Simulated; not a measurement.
# Simulated STM of Cr(110)-(2x1)-Gd surface alloy, part 3 of 3

What would an STM show on Cr(110)-(2x1)-Gd surface alloy at several biases?

Plane-wave DFT, LDA, built-in PAW (the session's first sound run).

So far, work function, upper face (eV): step 2 (relaxation) 3.30.

### Step 3. Band densities for the images (continued)

Level of this step: plane-wave DFT, LDA, built-in PAW; Tersoff-Hamann images.

Band density in the ca plane at fractional y = 0.500, with atoms of Cr and Gd within 0.2 Å of it.

Values in Å⁻³, 7 rows by 16 columns, each cell a mean:
```
0.01 0.04 0.02 0.03 0.03 0.01 0.01 0.01 0.05 0.01 0.00 0.00 0.00 0.00 0.00 0.00
0.01 0.02 0.02 0.12 0.16 0.01 0.01 0.02 0.13 0.02 0.00 0.00 0.00 0.00 0.00 0.00
0.01 0.03 0.02 0.04 0.05 0.01 0.01 0.01 0.07 0.01 0.00 0.00 0.00 0.00 0.00 0.00
0.01 0.04 0.02 0.01 0.01 0.01 0.01 0.03 0.04 0.01 0.00 0.00 0.00 0.00 0.00 0.00
0.01 0.03 0.02 0.06 0.09 0.01 0.01 0.24 0.07 0.01 0.00 0.00 0.00 0.00 0.00 0.00
0.01 0.02 0.02 0.09 0.12 0.01 0.02 0.31 0.09 0.01 0.00 0.00 0.00 0.00 0.00 0.00
0.01 0.04 0.02 0.02 0.02 0.01 0.01 0.05 0.05 0.01 0.00 0.00 0.00 0.00 0.00 0.00
```
Columns run along c (16.0 Å, from fractional 0.27 to 0.93 of the cell), rows up along a (5.0 Å). Atoms in or near the plane, at fractional coordinates: Cr at (0.43, 0.25), Cr at (0.43, 0.75), Cr at (0.58, 0.25), Gd at (0.62, 0.75).

By hand: a state at energy E under a flat barrier decays with κ = 0.512 √(barrier in eV) Å⁻¹. For the window at +0.1 V the mean barrier is 3.29 − (+0.05) = 3.24 eV, so κ = 0.92 Å⁻¹ for states at the zone centre; the fit gives 0.86 Å⁻¹. It is smaller, as where the barrier has not reached its full height so near the surface.

Over the biases and setpoints the corrugation runs from 0.012 to 0.78 Å.

### Step 4. Varying the input

A run with a changed input: it repeats the earlier run that gave the images with kpoints.mp_grid.grid from [14, 26, 1] to [3, 6, 1]; its output block differs too.

input.yaml reads:

```yaml
crystal:
  lattice:
    - [4.9883063258, 0.0, 0.0]
    - [0.8313843876, 2.3515101531, 0.0]
    - [0.0, 0.0, 24.3214025895]
  atoms:
    - { symbol: Cr, position: [0.0, 0.0, 0.3494864233] }
    - { symbol: Cr, position: [0.5, 0.0, 0.3494864233] }
    - { symbol: Cr, position: [0.25, 0.5, 0.4332179236] }
    - { symbol: Cr, position: [0.75, 0.5, 0.4332179236] }
    - { symbol: Cr, position: [-0.0037309157, -0.0153708656, 0.5110889475] }
    - { symbol: Cr, position: [0.5037309157, 0.0153708656, 0.5110889475] }
    - { symbol: Cr, position: [0.25, 0.5, 0.5833348487] }
    - { symbol: Gd, position: [0.75, 0.5, 0.6161188157], spin: 7.0 }
magnetization:
  spin_polarized: true
kpoints:
  mp_grid: { grid: [3, 6, 1] }
hamiltonian:
  xc: lda
scf:
  occupations: { method: fermi_dirac, width: 0.05 }
  convergence: { dr2_threshold: 1.0e-09 }
  n_extra_bands: 18
efield:
  axis: 3
  dipole_correction: true
  ramp_position: 0.97
  ramp_width: 0.06
output:
  band_densities: [{ e_range: [-0.5, 0] }, { e_range: [0, 0.5] }]
  write_potential: true
  write_density: true
  volumetric_format: npy
```

The run is started by

```sh
$ dft run input.yaml --threads 4 --pin off --max-ram 6144MiB --backend cpu --events-out ev --progress --plain --runs-dir out
```

Numbers of over 12 decimals in the logs are rounded to 6 here.

Output:

```text
[...]
Crystal: 8 atoms, lattice volume = 285.291 Å³
Basis set: ecut = 420 eV, 5571 PW (Γ)
Bands: 76, of which v1, the nominal top of the filled ones, is band 58 counted from 1 (57 counted from 0)
Symmetry: 2 space group operations
k-points: 10 of 18
[...]
Starting moments: Σ|m| = 7 μB on 1 of 8 sites
[...]
SCF iter   1: F=—  HF=-32402.791337 eV  |F-HF|=—  |Δ(HF+E_count)|=         —  Δρ=6.95e-2 (↑6.95e-2 ↓6.85e-2)  dr2=9.69e1  dr2_m=3.36e-2  M=6.622 μB ∫|m|=7.006 μB  β_m=1.00  ethr=3.10e-3  p=0.000 e·Å  D=3.28e-6 V/Å  ΔV_dip=-0.00 eV  dr2_dipole=1.56e1  V_vac-E_F(+/−)=7.60/7.60 eV  ⟨swp⟩=9.7  Hψ=7872  notcnv=0
[...]
SCF iter  18: F=-32382.563880 eV  HF=-32382.563880 eV  |F-HF|=2.58e-10  |Δ(HF+E_count)|=   2.24e-9  Δρ=6.32e-8 (↑5.04e-8 ↓6.32e-8)  dr2=5.29e-11  dr2_m=5.21e-13  M=6.993 μB ∫|m|=7.341 μB  ethr=1.00e-12  p=0.126 e·Å  D=7.97e-2 V/Å  ΔV_dip=-1.94 eV  dr2_dipole=4.54e-12  V_vac-E_F(+/−)=3.33/5.27 eV  ⟨swp⟩=1.2  Hψ=3213  notcnv=0
SCF 1 converged in 18 iterations: F = -32382.563880 eV  dr2 = 5.29e-11
[...]
SCF converged after 18 iterations
Magnetization: 6.9933 μB (61.4966 up, 54.5034 down)
Absolute magnetization: 7.3485 μB (∫|ρ↑−ρ↓|, with the PAW one-centre terms)
[...]
Per-site moments (μB) at R_I (Å): [(0.00617962, 1.028838), (0.00617962, 1.028838), (0.00637908, 0.978771), (-0.019278, 0.984456), (0.00425864, 0.934344), (0.00425864, 0.934344), (-0.121685, 0.934344), (6.812061, 1.028838)]
Free energy (F): -32382.563880 eV
[...]
Internal energy: -32382.486331 eV  (E = F + TS)
E sigma→0 (E₀):  -32382.525105 eV
Entropy (-TS):   -0.077549 eV (-9.694 meV/atom)
Fermi energy:    4.165604 eV
Dipole field:    D = 0.079702 V/Å  (p = 0.125659 e·Å, saw-weighted, corrected)
Work function:   Φ+ = 3.3302 eV   Φ− = 5.2686 eV
[...]
--- Band table (eV; the first three rows and the last of 20) ---
  k-point 0 ↑: bands = [... 54 lower, 3.1093, 3.2164, 3.3148, 3.4091, 3.5761, 3.7804, 4.0449, 4.1682, ... 14 higher]
  k-point 1 ↑: bands = [... 54 lower, 2.9030, 2.9777, 3.0439, 3.3005, 3.5170, 3.6626, 3.7499, 3.9396, ... 14 higher]
  k-point 2 ↑: bands = [... 54 lower, 2.8756, 2.9662, 3.2553, 3.4584, 3.7665, 3.9145, 4.2837, 4.4392, ... 14 higher]
  k-point 9 ↓: bands = [... 54 lower, 3.9806, 4.1278, 4.4302, 4.5552, 4.6452, 4.7405, 4.7602, 4.9757, ... 14 higher]
--- Band densities, each state counted as filled ---
  window                                       electrons  max residual (eV)  cut levels
  e_range: [-0.5, 0]                 2.055556 + 2.222222             3.0e-6           0
  e_range: [0, 0.5]                  2.277778 + 3.166667             6.7e-5           0
```

Elapsed: 27 s, on 4 threads of Arm Neoverse V2, shared host; peak memory 1 GiB.

| quantity | this run | earlier run | difference |
| --- | --- | --- | --- |
| work function, upper face (eV) | 3.330 | 3.289 | 0.041 |
| work function, lower face (eV) | 5.269 | 5.187 | 0.082 |
| dipole along the normal (e·Å) | 0.1257 | 0.1230 | 0.0026 |
| total moment (μB) | 6.993 | 6.986 | 0.0071 |
| decay constant at -0.5 V (Å⁻¹) | 0.9493 | 0.9520 | -0.0026 |
| corrugation at -0.5 V, setpoint from 2.5 Å (Å) | 0.4770 | 0.2524 | 0.22 |
| corrugation at -0.5 V, setpoint from 2.5 Å, polarised tip (Å) | 0.4959 | 0.2063 | 0.29 |
| decay constant at +0.5 V (Å⁻¹) | 0.8794 | 0.8875 | -0.0081 |
| corrugation at +0.5 V, setpoint from 2.5 Å (Å) | 0.7636 | 0.5042 | 0.26 |

What moves beyond 0.01 in its unit (for the dipole 0.5 % and 5e-5 e·Å, for corrugations under 0.1 Å a tenth of their size): corrugation at -0.5 V, setpoint from 2.5 Å, polarised tip (+0.29 Å), corrugation at +0.5 V, setpoint from 2.5 Å (+0.259 Å), corrugation at -0.5 V, setpoint from 2.5 Å (+0.225 Å), work function, lower face (+0.0815 eV) and dipole along the normal (+0.00264 e·Å), among others.

The change shows in the results, which are not taken further.

### Step 5. Summary of results

```yaml
work_function: 3.29 eV
filled_states_sample_bias_minus_0p1_v_setpoint_the_mean_density_at_2p5_a: corrugation 0.087 Å, highest 1.2 Å off the nearest upper atom (Gd)
filled_states_sample_bias_minus_0p1_v_setpoint_the_mean_density_at_4_a: corrugation 0.012 Å, highest 1.2 Å off the nearest upper atom (Gd)
filled_states_sample_bias_minus_0p5_v_setpoint_the_mean_density_at_2p5_a: corrugation 0.25 Å, highest over Cr
filled_states_sample_bias_minus_0p5_v_setpoint_the_mean_density_at_4_a: corrugation 0.11 Å, highest over Cr
filled_states_sample_bias_minus_1_v_setpoint_the_mean_density_at_2p5_a: corrugation 0.15 Å, highest over Cr
filled_states_sample_bias_minus_1_v_setpoint_the_mean_density_at_4_a: corrugation 0.067 Å, highest over Cr
empty_states_sample_bias_plus_0p1_v_setpoint_the_mean_density_at_2p5_a: corrugation 0.28 Å, highest 1.2 Å off the nearest upper atom (Gd)
empty_states_sample_bias_plus_0p1_v_setpoint_the_mean_density_at_4_a: corrugation 0.090 Å, highest 1.2 Å off the nearest upper atom (Gd)
empty_states_sample_bias_plus_0p5_v_setpoint_the_mean_density_at_2p5_a: corrugation 0.50 Å, highest 1.2 Å off the nearest upper atom (Gd)
empty_states_sample_bias_plus_0p5_v_setpoint_the_mean_density_at_4_a: corrugation 0.15 Å, highest 1.2 Å off the nearest upper atom (Gd)
empty_states_sample_bias_plus_1_v_setpoint_the_mean_density_at_2p5_a: corrugation 0.78 Å, highest 1.2 Å off the nearest upper atom (Gd)
empty_states_sample_bias_plus_1_v_setpoint_the_mean_density_at_4_a: corrugation 0.25 Å, highest 1.2 Å off the nearest upper atom (Gd)
```

What this shows: The bright spots lie over a site between the upper atoms or, by bias and height, over Cr in the filled states and over a site between the upper atoms in the empty states, with corrugations from 0.012 to 0.78 Å. Between 3 and 5 Å the density falls as exp(−2κz) with κ from 0.82 to 0.98 Å⁻¹, so the current drops by a factor of 5.1 to 7.0 per ångström. A spin-polarised tip changes the corrugation; over all biases run the largest change is from 0.28 to 0.40 Å. Windows of 0.1 eV or less hold few states of the mesh, so their images are sensitive to sampling. The Tersoff-Hamann model takes an s-wave tip and leaves out forces between tip and sample. Images nearer than 3 Å are at the edge of what it can describe. The in-plane cell was held at the value typed in, not relaxed. The magnetic order is the one reached from the typed start; other orders were not compared. Spin-orbit coupling is left out, which matters for the bands of elements this heavy.

[Logs are printed without paths, hosts, clocks, repeated set-up lines and the standing remarks that a program may print on its own settings, such as how far it seeks lower states.]

[Hosts, paths, dates, database ids (printed as entryN), source tags and the programs' standing remarks are cut or masked in the printed files.]
